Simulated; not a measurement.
Entries from a set of simulations; values are calculated unless marked as measured.

```json
{"subject": "Nb2NOS MXene bilayer (AA) in a perpendicular field", "lattice_ang": [[3.1991, 0.0, 0.0], [-1.5996, 2.7705, -0.0], [0.0, 0.0, 30.8288]], "atoms": [["S", 0.3333, 0.6667, 0.2919], ["Nb", 0.6667, 0.3333, 0.3445], ["N", 1.0, 0.0, 0.3848], ["Nb", 0.3333, 0.6667, 0.421], ["O", 0.6667, 0.3333, 0.4538], ["S", 0.3333, 0.6667, 0.5461], ["Nb", 0.6667, 0.3333, 0.5986], ["N", 0.0, 0.0, 0.6389], ["Nb", 0.3333, 0.6667, 0.675], ["O", 0.6667, 0.3333, 0.7081]], "method": "plane-wave DFT, r2SCAN-D4, built-in PAW (and 1 further level or step)", "program": "unnamed code", "settings_of_one_run": "cutoff 500 eV, 18×18×1 k-mesh, smearing width 0.05 eV, 2 layers, stack Nb2NOS MXene bilayer (AA), PAW set soft 2", "cost": "9 runs, 18 min in all on 4 threads of Intel Xeon Platinum 8259CL at 2.50GHz (Skylake/Cascade Lake), shared host (the runs of this entry)", "notes": "The program’s warnings: xc potential rough in thin density. There is no gap over 0.03 eV, with or without the field. The first relaxation ran with spin and lost its moment, and the later runs have none; other magnetic states were not tried. Spin-orbit coupling is left out. The MXene’s terminations sit over the metal atoms of its far layer; the site over carbon or nitrogen, which some compounds prefer, was not run.", "results": {"gap_without_field": "none", "work_function_upper_face": "5.43 eV", "step_between_the_vacuum_levels": "-0.127 eV", "equivalent_conductor_thickness_atoms_held": "14.2 Å"}}
```

[Logs are printed without paths, hosts, clocks, repeated set-up lines and the standing remarks that a program may print on its own settings, such as how far it seeks lower states.]

[Hosts, paths, dates, database ids (printed as entryN), source tags and the programs' standing remarks are cut or masked in the printed files.]

[Maps of the electrostatic potential energy from the program leave out the sawtooth potential of an applied field or a dipole correction, so their vacuum need not be flat; planar profiles and work functions include it.]
